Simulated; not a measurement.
**AlGaN2 (heterobilayer): band edges against the vacuum level**

How far do hybrids and GW move each band edge of AlGaN2 (heterobilayer) on an absolute scale?

Calculated with an electronic-structure code; density functionals and G0W0, plane waves, PAW, Coulomb interaction cut off across the vacuum.

This is a report of a sequence of runs, with most program output left out.

**1. The starting structure**

The cell holds 4 atoms: 1 Ga, 2 N and 1 Al. Cell: a = 3.143 Å, b = 3.143 Å, c = 30.900 Å, α = 90.0°, β = 90.0°, γ = 120.0°. Regions: layer 1 (GaN-hc), 2 atoms (1 Ga and 1 N); layer 2 (AlN-hc), 2 atoms (1 Al and 1 N). Vacuum lies along c.

The structure was relaxed with PBEsol-D3(BJ). The runs that relaxed it are not among those shown. The Coulomb interaction is cut off across the vacuum.

**2. PBEsol, 9×9×1 mesh**

Levels along a band path, at the cheap level, show where the edges lie and whether the meshes to come will hold them.

This step: DFT, PBEsol, plane waves, PAW; PAW set soft_1.

Contents of input.yaml:

```yaml
crystal:
  lattice:
    - [3.1433178892, 0.0, 0.0]
    - [-1.5716589446, 2.7221931442, 0.0]
    - [0.0, 0.0, 30.9]
  atoms:
    - { symbol: Ga, position: [0.3333333333, 0.6666666667, 0.4384455053] }
    - { symbol: "N", position: [0.6666666667, 0.3333333333, 0.4377998544] }
    - { symbol: Al, position: [0.3333333333, 0.6666666667, 0.5618777573] }
    - { symbol: "N", position: [0.6666666667, 0.3333333333, 0.5622001456] }
  periodic: [true, true, false]
kpoints:
  mp_grid: { grid: [9, 9, 1] }
  band_path:
    path:
      - [0, 0, 0]
      - [0.5, 0, 0]
      - [0.3333333333333, 0.3333333333333, 0]
      - [0, 0, 0]
    npoints: 10
hamiltonian:
  xc: pbesol
  pseudopotentials: { kind: paw, paw: { folder: soft_1 }, xc_functional: pbe }
scf:
  occupations: { method: fermi_dirac, width: 0.02 }
  n_extra_bands: 5
output:
  eigenvalues: true
  write_density: true
  write_potential: true
  elf: true
  volumetric_format: npy
```

Command:

```
$ dft run input.yaml --threads 8 --pin off --max-ram 17510MiB --backend cpu --events-out ev --progress --plain --runs-dir out
```

The job ended after 2.6 s (8 threads of Arm Neoverse V1, shared host; peak memory 0.63 GiB; 18 s of CPU time).

This step gave:

* filled bands: 13
* gap: 2.040 eV
* valence top at: K
* conduction bottom at: Γ
* least direct gap: 2.369 eV
* cell height: 30.90 Å
* thickness between outer atoms: 3.844 Å
* ionisation potential (top face): 5.257 eV
* electron affinity (top face): 3.217 eV

The gap is indirect, with the least direct gap 0.33 eV higher.

Planar mean of the electrostatic potential energy against height above the sheet's middle:

height above the sheet's middle (Å), planar mean of the electrostatic potential energy (eV) and a bar from the least value:
```
     -8.5        0.0 ##############################
     -8.0        0.0 ##############################
     -7.5        0.0 ##############################
     -7.0        0.0 ##############################
     -6.5        0.0 ##############################
     -6.0        0.0 ##############################
     -5.5        0.0 ##############################
     -5.0        0.0 ##############################
     -4.5        0.0 ##############################
     -4.0       -0.1 ##############################
     -3.5       -0.5 #############################
     -3.0       -2.1 #########################
     -2.5       -7.5 ##############
     -2.0       -9.6 ##########
     -1.5       -8.5 ############
     -1.0       -4.0 ######################
     -0.5       -0.9 ############################
      0.0       -0.4 #############################
      0.5       -1.0 ############################
      1.0       -3.8 ######################
      1.5      -11.4 ######
      2.0      -14.1 
      2.5       -8.8 ###########
      3.0       -2.3 #########################
      3.5       -0.6 #############################
      4.0       -0.1 ##############################
      4.5        0.0 ##############################
      5.0        0.0 ##############################
      5.5        0.0 ##############################
      6.0        0.0 ##############################
      6.5        0.0 ##############################
      7.0        0.0 ##############################
      7.5        0.0 ##############################
      8.0        0.0 ##############################
      8.5        0.0 ##############################
```

**3. HSE06, 6×6×1 mesh**

HSE06 mixes in a quarter of exact exchange at short range. Exchange couples all pairs of k points, which makes a full band path dear, so levels are read on the mesh and at chosen points.

This step: DFT, HSE06, plane waves, PAW; PAW set soft_1.

Contents of input.yaml:

```yaml
crystal:
  lattice:
    - [3.1433178892, 0.0, 0.0]
    - [-1.5716589446, 2.7221931442, 0.0]
    - [0.0, 0.0, 30.9]
  atoms:
    - { symbol: Ga, position: [0.3333333333, 0.6666666667, 0.4384455053] }
    - { symbol: "N", position: [0.6666666667, 0.3333333333, 0.4377998544] }
    - { symbol: Al, position: [0.3333333333, 0.6666666667, 0.5618777573] }
    - { symbol: "N", position: [0.6666666667, 0.3333333333, 0.5622001456] }
  periodic: [true, true, false]
kpoints:
  mp_grid: { grid: [6, 6, 1] }
  band_path:
    path: [[0.0, 0.0, 0.0], [0.5, 0.0, 0.0], [0.3333333333, 0.3333333333, 0.0]]
    npoints: 1
hamiltonian:
  xc: hse06
  pseudopotentials: { kind: paw, paw: { folder: soft_1 } }
scf:
  occupations: { method: fixed }
  n_extra_bands: 5
output:
  eigenvalues: true
```

The job ended after 31 s (8 threads; peak memory 3.2 GiB; 3.6 min of CPU time).

This step gave:

* gap: 3.231 eV
* valence top at: K
* conduction bottom at: Γ
* least direct gap: 3.528 eV
* cell height: 30.90 Å
* thickness between outer atoms: 3.844 Å
* ionisation potential (top face): 5.860 eV
* electron affinity (top face): 2.629 eV
* exact-exchange fraction: 0.25

The gap stands +1.19 eV against PBEsol.

**4. G0W0@PBEsol, 170 bands, 6×6×1 mesh**

G0W0 replaces the xc potential by the self-energy, built once from these orbitals. Only a window of levels is corrected, while the sums run over the empty bands that the input names. This step takes PAW set soft_1 files.

This step: G0W0 on PBEsol, plane waves, PAW; PAW set soft_1.

Edit input.yaml of step 3 so:

```diff
@@ -13,12 +13,12 @@
   mp_grid: { grid: [6, 6, 1] }
-  band_path:
-    path: [[0.0, 0.0, 0.0], [0.5, 0.0, 0.0], [0.3333333333, 0.3333333333, 0.0]]
-    npoints: 1
 hamiltonian:
-  xc: hse06
-  pseudopotentials: { kind: paw, paw: { folder: soft_1 } }
+  xc: pbesol
+  pseudopotentials: { kind: paw, paw: { folder: soft_1 }, xc_functional: pbe }
 scf:
   occupations: { method: fixed }
-  n_extra_bands: 5
-output:
-  eigenvalues: true
+gw:
+  n_empty_bands: 157
+  ecut_chi: 41
+  qp_bands: [v2, c2]
+  qp_kpoints: band_edges
+  screening: { model: contour_deformation }
```

It took 17 s on 8 threads; peak memory 1.8 GiB; 2 min of CPU time.

Numbers from this step:

```yaml
bands_summed: 170
plane_waves_in_the_screening_matrix: 171
g0w0_gap_on_the_mesh: 3.598 eV
k_of_the_valence_top: 0.3333, 0.3333, 0
k_of_the_conduction_bottom: 0, 0, 0
starting_gap_on_the_mesh: 2.039 eV
least_direct_g0w0_gap_on_the_computed_points: 3.914 eV
```

The gap on the mesh goes from 2.04 eV to 3.60 eV, a correction of +1.56 eV. Between the two edge states, bare exchange in place of the xc potential would open the gap by 7.62 eV, and correlation takes back 6.06 eV.

**5. G0W0@PBEsol, 402 bands, 6×6×1 mesh**

Another rung: the empty bands reach about as high as the screening cutoff, so the two stay in balance.

Edit input.yaml of step 4 so:

```diff
@@ -18,5 +18,6 @@
   occupations: { method: fixed }
+  convergence: { dr2_threshold: 1.0e-10 }
 gw:
-  n_empty_bands: 157
-  ecut_chi: 41
+  n_empty_bands: 389
+  ecut_chi: 75.0
   qp_bands: [v2, c2]
```

The job ended after 82 s (8 threads; peak memory 5 GiB).

This step gave:

```
bands summed                                 : 402
plane waves in the screening matrix          : 379
G0W0 gap on the mesh                         : 3.789 eV
k of the valence top                         : 0.3333, 0.3333, 0
k of the conduction bottom                   : 0, 0, 0
starting gap on the mesh                     : 2.039 eV
least direct G0W0 gap on the computed points : 4.103 eV
```

Against the run with 6×6×1 mesh, 157 empty bands, screening to 41 eV, PAW set soft_1 files, the gap moves by +0.19 eV.

**6. Edges on one scale**

Energies in eV below the vacuum level of the top face. Times are wall times on 8 threads of Arm Neoverse V1, shared host, good to a factor of about two.

```tsv
level	mesh	ionisation potential	electron affinity	difference	time
PBEsol	9×9×1	5.26	3.22	2.04	2.6 s
HSE06	6×6×1	5.86	2.63	3.23	31 s
G0W0@PBEsol, 170 bands	6×6×1	5.91	2.31	3.60	17 s
G0W0@PBEsol, 402 bands	6×6×1	6.12	2.34	3.79	82 s
```

**7. Outcome**

```yaml
pbesol: IP 5.26 eV, EA 3.22 eV
hse06: IP 5.86 eV, EA 2.63 eV
g0w0_pbesol_402_bands_short_of_the_band_limit: IP 6.12 eV, EA 2.34 eV
estimated_g0w0_limit: IP 6.29 eV, EA 2.36 eV
known_limits: not at the basis limit; coarse mesh for a sheet; no spin-orbit coupling
```

From 170 to 402 bands the ionisation potential grows by +0.22 eV while the gap changes by +0.19 eV. A line in one over the bands estimates limits of 6.29 eV and 2.36 eV. Against PBEsol, G0W0 at that limit moves the valence edge by −1.03 eV and the conduction edge by +0.86 eV. Absolute G0W0 levels, the valence edge above all, usually converge more slowly with bands than the gap, and all values hold for this one mesh. The mesh in the plane is coarse for a sheet; gap and any exciton binding can still move on denser ones. The many-body steps are scalar-relativistic: spin-orbit coupling is not in them.

[Paths, hosts, dates, memory and timing lines, banners, echoed tables and standing remarks are left out of the program output.]

[Logs are printed without paths, hosts, clocks, repeated set-up lines and the standing remarks that a program may print on its own settings, such as how far it seeks lower states.]

[Runs of the session that timed out or met a known fault of the program may be left out.]

[Cells called generated may have been cut or substituted from an entry of the Crystallography Open Database or the Materials Project.]

[Hosts, paths, dates, database ids (printed as entryN), source tags and the programs' standing remarks are cut or masked in the printed files.]
